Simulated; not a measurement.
## Random alloy of the diamond Si-C (dilute carbon) line, x = 0.0469 (64 atoms): support functions against a reference

Aim: test how closely localised support functions follow the reference on random alloy of the diamond Si-C (dilute carbon) line, x = 0.0469 (64 atoms), and at what cost. A setting counts as converged where the r.m.s. difference of forces stays under 1 % of the r.m.s. force.

Main program and level: unnamed code; Kohn-Sham DFT, PBE, PAW (set soft_2), plane waves.

### Step 1. Starting point

The cell holds 64 atoms: 61 Si and 3 C. Cell: a = 10.759 Å, b = 10.759 Å, c = 10.759 Å, α = 90.0°, β = 90.0°, γ = 90.0°. It derives from Si (diamond Si-C (dilute carbon)) and C, repeated 2×2×2. Diamond Si-C (dilute carbon): 64 atoms, 3 of 64 Si sites given to C at random, cell and internal coordinates interpolated linearly between the end members (Vegard's rule); not relaxed, displaced by a Gaussian of 0.02 Å. Lattice constants are starting values near those of PBE.

What the set-up can't give: The host structure and its lattice constant were typed by rule, without a check against the phase diagram. Only the Γ point is sampled, in a cell whose shortest periodic width is 11 Å.

### Step 2. Plane-wave single point

The first run uses the default basis; a harder plane-wave run follows as the reference for the support functions.

The input, input.yaml:

```yaml
crystal:
  lattice:
    - [10.75949, 0.0, 0.0]
    - [0.0, 10.75949, 0.0]
    - [0.0, 0.0, 10.75949]
  atoms:
    - { symbol: Si, position: [0.00302, 0.99886, 0.99902] }
    - { symbol: Si, position: [0.12301, 0.12661, 0.12072] }
    - { symbol: Si, position: [0.00324, 0.24859, 0.25059] }
    - { symbol: Si, position: [0.12454, 0.37772, 0.37117] }
    - { symbol: Si, position: [0.2494, 0.99929, 0.25211] }
    - { symbol: Si, position: [0.37296, 0.12468, 0.37337] }
    - { symbol: Si, position: [0.25008, 0.25108, 0.99795] }
    - { symbol: Si, position: [0.37713, 0.37668, 0.12593] }
    - { symbol: Si, position: [0.00167, 0.99873, 0.49977] }
    - { symbol: Si, position: [0.12326, 0.1245, 0.62599] }
    - { symbol: Si, position: [0.99871, 0.24926, 0.74872] }
    - { symbol: Si, position: [0.12343, 0.37375, 0.87498] }
    - { symbol: Si, position: [0.24792, 0.00044, 0.75309] }
    - { symbol: Si, position: [0.37638, 0.12464, 0.87335] }
    - { symbol: Si, position: [0.24861, 0.25315, 0.50009] }
    - { symbol: Si, position: [0.37382, 0.37535, 0.6289] }
    - { symbol: Si, position: [0.00022, 0.50115, 0.00056] }
    - { symbol: C, position: [0.12435, 0.62288, 0.12435] }
    - { symbol: Si, position: [0.99961, 0.75109, 0.25156] }
    - { symbol: Si, position: [0.12673, 0.87553, 0.37665] }
    - { symbol: Si, position: [0.2486, 0.50233, 0.25095] }
    - { symbol: Si, position: [0.37445, 0.62591, 0.37486] }
    - { symbol: Si, position: [0.2521, 0.75283, 0.00406] }
    - { symbol: Si, position: [0.3724, 0.87232, 0.12406] }
    - { symbol: Si, position: [0.0003, 0.50163, 0.50059] }
    - { symbol: Si, position: [0.12124, 0.62443, 0.62654] }
    - { symbol: Si, position: [0.00043, 0.75142, 0.74959] }
    - { symbol: Si, position: [0.12463, 0.87535, 0.87576] }
    - { symbol: Si, position: [0.25037, 0.50022, 0.74875] }
    - { symbol: Si, position: [0.3757, 0.62523, 0.8771] }
    - { symbol: Si, position: [0.25223, 0.75034, 0.4993] }
    - { symbol: Si, position: [0.37381, 0.87579, 0.62514] }
    - { symbol: Si, position: [0.49936, 8.0e-05, 0.99885] }
    - { symbol: Si, position: [0.6263, 0.12417, 0.12728] }
    - { symbol: Si, position: [0.50075, 0.2511, 0.24796] }
    - { symbol: Si, position: [0.62531, 0.37638, 0.37323] }
    - { symbol: Si, position: [0.74951, 6.0e-05, 0.24745] }
    - { symbol: Si, position: [0.87559, 0.12657, 0.3734] }
    - { symbol: Si, position: [0.75065, 0.24756, 0.99993] }
    - { symbol: C, position: [0.872, 0.37708, 0.12576] }
    - { symbol: Si, position: [0.49995, 0.99856, 0.50237] }
    - { symbol: Si, position: [0.62866, 0.12155, 0.6273] }
    - { symbol: Si, position: [0.50303, 0.25063, 0.74777] }
    - { symbol: Si, position: [0.6266, 0.37466, 0.87388] }
    - { symbol: Si, position: [0.74771, 0.00102, 0.75147] }
    - { symbol: Si, position: [0.87384, 0.12597, 0.87287] }
    - { symbol: Si, position: [0.75149, 0.25009, 0.49965] }
    - { symbol: Si, position: [0.87481, 0.37662, 0.62639] }
    - { symbol: Si, position: [0.50098, 0.50026, 0.00014] }
    - { symbol: C, position: [0.62615, 0.62543, 0.12627] }
    - { symbol: Si, position: [0.49942, 0.74547, 0.25193] }
    - { symbol: Si, position: [0.62907, 0.87582, 0.37481] }
    - { symbol: Si, position: [0.74975, 0.49978, 0.25003] }
    - { symbol: Si, position: [0.87291, 0.62404, 0.37315] }
    - { symbol: Si, position: [0.75046, 0.74945, 0.00092] }
    - { symbol: Si, position: [0.87468, 0.87683, 0.1254] }
    - { symbol: Si, position: [0.50407, 0.49647, 0.4988] }
    - { symbol: Si, position: [0.62668, 0.6297, 0.62454] }
    - { symbol: Si, position: [0.50008, 0.74958, 0.75247] }
    - { symbol: Si, position: [0.62447, 0.87626, 0.87441] }
    - { symbol: Si, position: [0.74763, 0.50058, 0.75094] }
    - { symbol: Si, position: [0.8774, 0.62479, 0.87385] }
    - { symbol: Si, position: [0.75105, 0.75045, 0.50052] }
    - { symbol: Si, position: [0.87486, 0.87716, 0.62569] }
kpoints:
  mp_grid: { grid: [1, 1, 1] }
hamiltonian:
  xc: pbe
scf:
  occupations: { method: fixed }
output:
  forces: true
  stress: true
  populations: intrinsic
  dos:
    method: { smearing: { sigma: 0.15 } }
    de: 0.1
    projected: { site_lists: { C: [C], Si: [Si] } }
  eigenvalues: true
  write_density: true
  write_potential: true
  volumetric_format: npy
  elf: true
```

The run is started by

```bash
> dft run input.yaml --threads 4 --pin off --max-ram 8192MiB --backend cpu --events-out ev --progress --plain --runs-dir out
```

Numbers of over 12 decimals in the logs are rounded to 6 here.

The log of the run:

```text
Engine: dft, aarch64-unknown-linux-gnu
Pseudopotentials: kind: paw
Pseudopotential: Si, paw, valence charge 4, recommended cutoff 420 eV (normal), Si.paw
Pseudopotential: C, paw, valence charge 4, recommended cutoff 420 eV (normal), C.paw
[... 5 lines on functional and potentials left out ...]
Crystal: 64 atoms, lattice volume = 1245.590 Å³
Basis set: ecut = 420 eV, 24303 PW (Γ), exchange–correlation on 144×144×144 points (8 copies of the dense FFT grid, shifted against one another)
Bands: 192, of which v1, the nominal top of the filled ones, is band 128 counted from 1 (127 counted from 0)
Symmetry: 1 space group operations
Space group: P1 (ITA 1), of the structure as read, at distance tolerance 1.1e-4 Å
k-points: 1
[... 5 lines on functional and potentials left out ...]
Initial density: superposition of atomic densities (neutral atoms: chi_scale 0, normalization atom), corrected by the library's trained network
Initial wavefunctions: pseudopotential atomic-orbital guess
Functional: x = pbe(κ = 0.804, μ = 0.219515), c = pbe(β = 0.066725)
SCF iter   1: F=—  HF=-39520.054305 eV  |F-HF|=—  |Δ(HF+E_count)|=         —  Δρ=2.79e-3  dr2=1.71e-1  ethr=1.77e-3  ⟨swp⟩=5.0  Hψ=713  notcnv=0  defer=60
preconditioner: auto → Resta (q_TF=auto, 2.096 Å⁻¹)  ε∞=5.4  [insulator: Δε(μ)=0.401 eV  Ē_g=8.029 eV  n_scr=178 (ndim 8)  ℏωp=16.8 eV  f_vac=0.000  ε∞_Penn≈5.4]
SCF iter   2: F=—  HF=-39520.025982 eV  |F-HF|=—  |Δ(HF+E_count)|=   2.83e-2  Δρ=1.63e-3  dr2=5.53e-2  ethr=6.67e-5  ⟨swp⟩=1.0  Hψ=221  notcnv=0  defer=60
SCF iter   3: F=—  HF=-39520.016590 eV  |F-HF|=—  |Δ(HF+E_count)|=   9.39e-3  Δρ=6.04e-4  dr2=8.39e-3  ethr=2.16e-5  ⟨swp⟩=2.0  Hψ=242  notcnv=0  defer=62
SCF iter   4: F=—  HF=-39520.016285 eV  |F-HF|=—  |Δ(HF+E_count)|=   3.05e-4  Δρ=2.89e-4  dr2=1.70e-3  ethr=3.28e-6  ⟨swp⟩=2.0  Hψ=260  notcnv=0  defer=62
SCF iter   5: F=—  HF=-39520.016457 eV  |F-HF|=—  |Δ(HF+E_count)|=   1.71e-4  Δρ=9.87e-5  dr2=1.37e-4  ethr=6.63e-7  ⟨swp⟩=2.0  Hψ=241  notcnv=0  defer=56
SCF iter   6: F=—  HF=-39520.016749 eV  |F-HF|=—  |Δ(HF+E_count)|=   2.92e-4  Δρ=2.05e-5  dr2=9.11e-6  ethr=5.35e-8  ⟨swp⟩=2.0  Hψ=264  notcnv=0  defer=56
SCF iter   7: F=—  HF=-39520.019141 eV  |F-HF|=—  |Δ(HF+E_count)|=   2.39e-3  Δρ=1.14e-5  dr2=3.05e-6  ethr=3.56e-9  ⟨swp⟩=2.0  Hψ=264  notcnv=0  defer=56
SCF iter   8: F=-39520.019141 eV  HF=-39520.019141 eV  |F-HF|=1.49e-7  |Δ(HF+E_count)|=   1.28e-7  Δρ=2.42e-6  dr2=6.15e-8  ethr=3.91e-11  ⟨swp⟩=27.0  Hψ=2241  notcnv=0
SCF 1 converged in 8 iterations: F = -39520.019141 eV  dr2 = 6.15e-8
  greatest PAW one-centre occupation: 0.636 electrons in one spin orbital (limit 2), on the C atom at site 39 (counted from 0), in its partial waves of l = 0
SCF converged after 8 iterations
Free energy (F): -39520.019141 eV
Harris-Foulkes:  -39520.019141 eV  (|F-HF|=1.49e-7)
Internal energy: -39520.019141 eV  (E = F + TS)
E sigma→0 (E₀):  -39520.019141 eV
Fermi energy:    6.313463 eV
--- Per-component energies (eV) ---
  E_band       = 305.798379
  E_kinetic    = 2728.247905
  E_local      = -2002.414277  (includes V_loc(G=0)·N_el)
  E_nonlocal   = 1665.502861
  E_hartree    = 555.870048
  E_xc         = -3507.020357
  E_vxc        = -3025.509028  (∫ρ·V_xc dr)
  E_paw        = -31579.634773  (= ΣΔE_a)
  E_vpaw       = -171.768607  (= ΣTr[D̂ρ^β])
  E_aug_tail   = 0.000358  (compensation charges beyond the density's cutoff)
  E_ewald      = -7380.570906
  E_smearing   = -0.000000  (= −TS)
  E_closure    = -0.000000  (closes the sum)
  Σ components = -39520.019141   (vs F -39520.019141, Δ=0.00e0)
--- Forces (eV/Å), atoms counted from 1 ---
  atom   1  Si    -0.80831269     0.23407027    -0.17972190
  atom   2  Si     0.55342296    -0.17098251     0.45149118
  atom   3  Si    -1.81022427     1.60747186    -1.58252722
  atom   4  Si    -0.11782427    -0.01582200     0.50169540
  atom   5  Si    -0.20174447     0.18333498    -0.61858661
  atom   6  Si     0.43701417     0.27530515     0.42969076
  atom   7  Si     0.35298527     0.01313578     0.11050657
  atom   8  Si    -0.48235542     0.12297255    -0.16056091
  atom   9  Si    -0.34252364     0.28184490    -0.05435374
  atom  10  Si     0.28760305     0.14163742    -0.21443272
  atom  11  Si    -0.06975434     0.19479767     0.10628833
  atom  12  Si     0.12939090     0.22099455    -0.03678939
  atom  13  Si     0.26598951     0.01051266    -0.42470475
  atom  14  Si    -0.00224617     0.31002955     0.07645820
[...]
atom  63  Si     0.23358562     0.23702455    -0.17550587
  atom  64  Si    -0.03337039    -0.09864445     0.00618302
  max |Σ_I F_I| component: 2.95e-5 eV/Å
--- Stress (GPa, compression-positive) ---
        2.193381       0.141974      -0.165985
        0.141974       2.224595       0.134885
       -0.165985       0.134885       2.080407
  P = ⅓ Tr σ = 2.1661 GPa (21.661 kbar)
--- Band table (eV) ---
  k-point 0: bands = ["-5.8316", "-4.7755", "-4.7647", "-4.7569", [... 176 levels ...], "10.6260", "10.6435", "10.6644", "10.6819", "10.6987", "10.7293", "10.7451", "10.7823", "10.8223", "10.8668", "10.8972", "10.9731"]
--- intrinsic populations: 64 sites ---
  site symbol       q [e]
     0     Si      3.9994
     1     Si      4.0127
     2     Si      3.8293
[...]
63     Si      3.9998
  spilling = 0.000000 (of n_electrons = 256.000000)
```

It took 11 s on 4 threads of Arm Neoverse V1, shared host; peak memory 1 GiB.

The column dr2 measures how far the density is from self-consistency, as an energy; F and HF (Harris–Foulkes) agree once it is small.

Numbers from this run:

```yaml
free_energy: -39520.0191 eV
free_energy_per_atom: -617.5003 eV/atom
scf_cycles: 8
pressure: 2.166 GPa
r_m_s_force_component: 0.7168 eV/Å
longest_force: 3.491 eV/Å
fermi_energy: 6.313 eV
spacing_of_highest_filled_and_lowest_empty_level: 0.3759 eV
```

The r.m.s. force component of 0.72 eV/Å sets the scale for the differences below.

### Step 3. Plane waves at 750 eV (750 eV)

The grid of the support functions holds more waves than the default cutoff, so they are judged against a harder plane-wave run.

input.yaml, the sections that differ from step 2:

```yaml
output:
  forces: true
  eigenvalues: true
basis:
  ecutwfc: "750 eV"
# crystal, kpoints, hamiltonian, scf: as in step 2
```

The log of the run:

```text
[...]
Crystal: 64 atoms, lattice volume = 1245.590 Å³
Basis set: ecut = 750 eV, 57873 PW (Γ), exchange–correlation on 200×200×200 points (8 copies of the dense FFT grid, shifted against one another)
Bands: 192, of which v1, the nominal top of the filled ones, is band 128 counted from 1 (127 counted from 0)
Symmetry: 1 space group operations
[...]
k-points: 1
[...]
SCF iter   1: F=—  HF=-39520.083181 eV  |F-HF|=—  |Δ(HF+E_count)|=         —  Δρ=2.80e-3  dr2=1.71e-1  ethr=1.77e-3  ⟨swp⟩=5.0  Hψ=714  notcnv=0  defer=59
[...]
SCF iter   3: F=—  HF=-39520.045122 eV  |F-HF|=—  |Δ(HF+E_count)|=   9.33e-3  Δρ=6.38e-4  dr2=9.32e-3  ethr=2.16e-5  ⟨swp⟩=2.0  Hψ=242  notcnv=0  defer=18
automatic band count: iteration 3 solves 148 bands in place of 192: the levels show a gap, and the empty bands left out lie too high to hold charge; the band table lists the bands solved (type scf.n_extra_bands for more)
SCF iter   4: F=—  HF=-39520.044570 eV  |F-HF|=—  |Δ(HF+E_count)|=   5.51e-4  Δρ=2.73e-4  dr2=1.43e-3  ethr=3.64e-6  ⟨swp⟩=2.0  Hψ=260  notcnv=0  defer=18
[...]
SCF iter   8: F=-39520.044526 eV  HF=-39520.044526 eV  |F-HF|=1.20e-7  |Δ(HF+E_count)|=   1.49e-7  Δρ=2.34e-6  dr2=8.94e-8  ethr=3.91e-11  ⟨swp⟩=13.0  Hψ=840  notcnv=0
SCF 1 converged in 8 iterations: F = -39520.044526 eV  dr2 = 8.94e-8
[...]
SCF converged after 8 iterations
Free energy (F): -39520.044526 eV
[...]
Internal energy: -39520.044526 eV  (E = F + TS)
E sigma→0 (E₀):  -39520.044526 eV
Fermi energy:    6.313321 eV
[...]
Σ components = -39520.044526   (vs F -39520.044526, Δ=0.00e0)
--- Forces (eV/Å), atoms counted from 1 ---
  atom   1  Si    -0.80828421     0.23410662    -0.17971946
  atom   2  Si     0.55343666    -0.17099979     0.45147985
  atom   3  Si    -1.81004616     1.60729538    -1.58236637
  atom   4  Si    -0.11781171    -0.01580867     0.50172304
[...]
atom  64  Si    -0.03334046    -0.09868914     0.00615779
  max |Σ_I F_I| component: 1.06e-5 eV/Å
--- Band table (eV) ---
[...]
```

It took 14 s on 4 threads; peak memory 2.1 GiB.

Forces differ from the reference by 0.1 meV/Å r.m.s., 0.014 % of their size, well within a tolerance of 1 %; the energy by -0.40 meV/atom.

### Step 4. Support functions medium

With localised support functions most steps grow linearly with size, though the diagonalisation grows faster unless the density matrix is cut; this run measures error and cost at this size. Besides, the program derives a nominal cutoff of 420 eV for this run, against the reference's 750.

This step: Kohn-Sham DFT, PBE, PAW (set soft_2), localised support functions (medium).

input.yaml, the sections that differ from step 3:

```yaml
scf:
  occupations: { method: fixed }
  eigensolver: { kind: { support_functions: { accuracy: medium } } }
  max_iter: 150
# crystal, kpoints, hamiltonian, output: as in step 3
# basis: removed
```

The log of the run:

```text
Warning: scf.eigensolver.kind.support_functions: disabling space-group detection — the functions' gradient is summed over unrotated k-points, so no spatial operation reduces the k-mesh or symmetrises the density; time reversal is kept, so that k and −k are solved as one point where they differ and the mesh holds both, and exact exchange and, on two spinor components, a DFT+U term hold to it where the run has them: [...]
settings of this run that can trade accuracy for cost: scf.eigensolver.kind.support_functions [...]
[...]
Crystal: 64 atoms, lattice volume = 1245.590 Å³
Basis set: ecut = 420 eV, 24303 PW (Γ), exchange–correlation on 144×144×144 points (8 copies of the dense FFT grid, shifted against one another)
Bands: 154, of which v1, the nominal top of the filled ones, is band 128 counted from 1 (127 counted from 0)
Symmetry: 1 space group operations
k-points: 1
[...]
SCF iter   1: F=—  HF=-39512.654098 eV  |F-HF|=—  |Δ(HF+E_count)|=         —  Δρ=4.25e-2  dr2=2.65e1  ethr=1.00e-1
[...]
SCF iter  10: F=—  HF=-39520.041443 eV  |F-HF|=—  |Δ(HF+E_count)|=   5.62e-4  Δρ=9.08e-6  dr2=1.62e-6  ethr=4.18e-9  κ⁻¹=3.5e-7(r=7)
SCF iter  11: F=-39520.041443 eV  HF=-39520.041443 eV  |F-HF|=9.46e-8  |Δ(HF+E_count)|=   4.45e-7  Δρ=2.56e-6  dr2=2.03e-7  ethr=6.32e-10
SCF 1 converged in 11 iterations: F = -39520.046154 eV  dr2 = 2.03e-7
[...]
SCF converged after 11 iterations
Stability not checked: this state was not tested for a lower state beside it, because the mixer in use, unlike msr1, does not test its closes by its own steps (another_mixer; see scf.mixing.algorithm and scf.lower_state_search)
Free energy (F): -39520.046154 eV
[...]
Internal energy: -39520.046154 eV  (E = F + TS)
E sigma→0 (E₀):  -39520.046154 eV
Fermi energy:    6.313348 eV
[...]
Σ components = -39520.046154   (vs F -39520.046154, Δ=0.00e0)
--- Forces (eV/Å), atoms counted from 1 ---
  atom   1  Si    -0.80846767     0.23416757    -0.17979216
  atom   2  Si     0.55357131    -0.17108367     0.45165126
  atom   3  Si    -1.80997133     1.60714858    -1.58217164
  atom   4  Si    -0.11774685    -0.01595387     0.50176703
[...]
atom  64  Si    -0.03330306    -0.09869887     0.00609949
  max |Σ_I F_I| component: 7.23e-4 eV/Å
--- Band table (eV) ---
[...]
```

Run time: 49 s. Hardware: 4 threads; peak memory 2.1 GiB.

The program notes that the band table was not solved further than the SCF left it and it switched symmetry off.

Keys that differ from the reference: basis.ecutwfc removed, support_functions.accuracy = "medium" and scf.max_iter = 150.

Forces differ from the reference by 0.10 meV/Å r.m.s., 0.014 % of their size, well within a tolerance of 1 %. It took 3.6 times the reference's time (shared host, so rough). The two runs also began from different starting densities, which bears on cycles and time.

### Step 5. Support functions low

With localised support functions most steps grow linearly with size, though the diagonalisation grows faster unless the density matrix is cut; this run measures error and cost at this size. Besides, the program derives a nominal cutoff of 420 eV for this run, against the reference's 750.

This step: Kohn-Sham DFT, PBE, PAW (set soft_2), localised support functions (low).

input.yaml, the sections that differ from step 4:

```yaml
scf:
  occupations: { method: fixed }
  eigensolver: { kind: { support_functions: { accuracy: low } } }
  max_iter: 150
# crystal, kpoints, hamiltonian, output: as in step 4
```

The log of the run:

```text
[...]
Crystal: 64 atoms, lattice volume = 1245.590 Å³
Basis set: ecut = 420 eV, 24303 PW (Γ), exchange–correlation on 144×144×144 points (8 copies of the dense FFT grid, shifted against one another)
Bands: 154, of which v1, the nominal top of the filled ones, is band 128 counted from 1 (127 counted from 0)
Symmetry: 1 space group operations
k-points: 1
[...]
SCF iter   1: F=—  HF=-39512.654098 eV  |F-HF|=—  |Δ(HF+E_count)|=         —  Δρ=4.25e-2  dr2=2.65e1  ethr=1.00e-1
[...]
SCF iter   8: F=—  HF=-39520.040155 eV  |F-HF|=—  |Δ(HF+E_count)|=   1.27e-3  Δρ=8.87e-5  dr2=2.04e-4  ethr=1.20e-7  κ⁻¹=4.8e-6(r=6)
SCF iter   9: F=-39520.040877 eV  HF=-39520.040881 eV  |F-HF|=3.23e-6  |Δ(HF+E_count)|=   7.26e-4  Δρ=2.54e-5  dr2=1.07e-5  ethr=7.96e-8
SCF 1 converged in 9 iterations: F = -39520.046148 eV  dr2 = 1.07e-5
[...]
SCF converged after 9 iterations
[...]
Free energy (F): -39520.046148 eV
[...]
Internal energy: -39520.046148 eV  (E = F + TS)
E sigma→0 (E₀):  -39520.046148 eV
Fermi energy:    6.313267 eV
[...]
Σ components = -39520.046148   (vs F -39520.046148, Δ=0.00e0)
--- Forces (eV/Å), atoms counted from 1 ---
  atom   1  Si    -0.80845159     0.23422704    -0.17977958
  atom   2  Si     0.55361844    -0.17112840     0.45172936
  atom   3  Si    -1.80977542     1.60695292    -1.58200884
  atom   4  Si    -0.11761147    -0.01611757     0.50185077
[...]
atom  64  Si    -0.03328557    -0.09863083     0.00609700
  max |Σ_I F_I| component: 6.13e-4 eV/Å
--- Band table (eV) ---
[...]
```

The job ended after 44 s (4 threads; peak memory 2.1 GiB).

Keys that differ from the reference: basis.ecutwfc removed, support_functions.accuracy = "low" and scf.max_iter = 150.

Forces differ from the reference by 0.19 meV/Å r.m.s., 0.027 % of their size, well within a tolerance of 1 %. It took 3.2 times the reference's time (shared host, so rough). The two runs also began from different starting densities, which bears on cycles and time.

[end of part 1 of 3]

[Logs are printed without paths, hosts, clocks, repeated set-up lines and the standing remarks that a program may print on its own settings, such as how far it seeks lower states.]

[Hosts, paths, dates, database ids (printed as entryN), source tags and the programs' standing remarks are cut or masked in the printed files.]
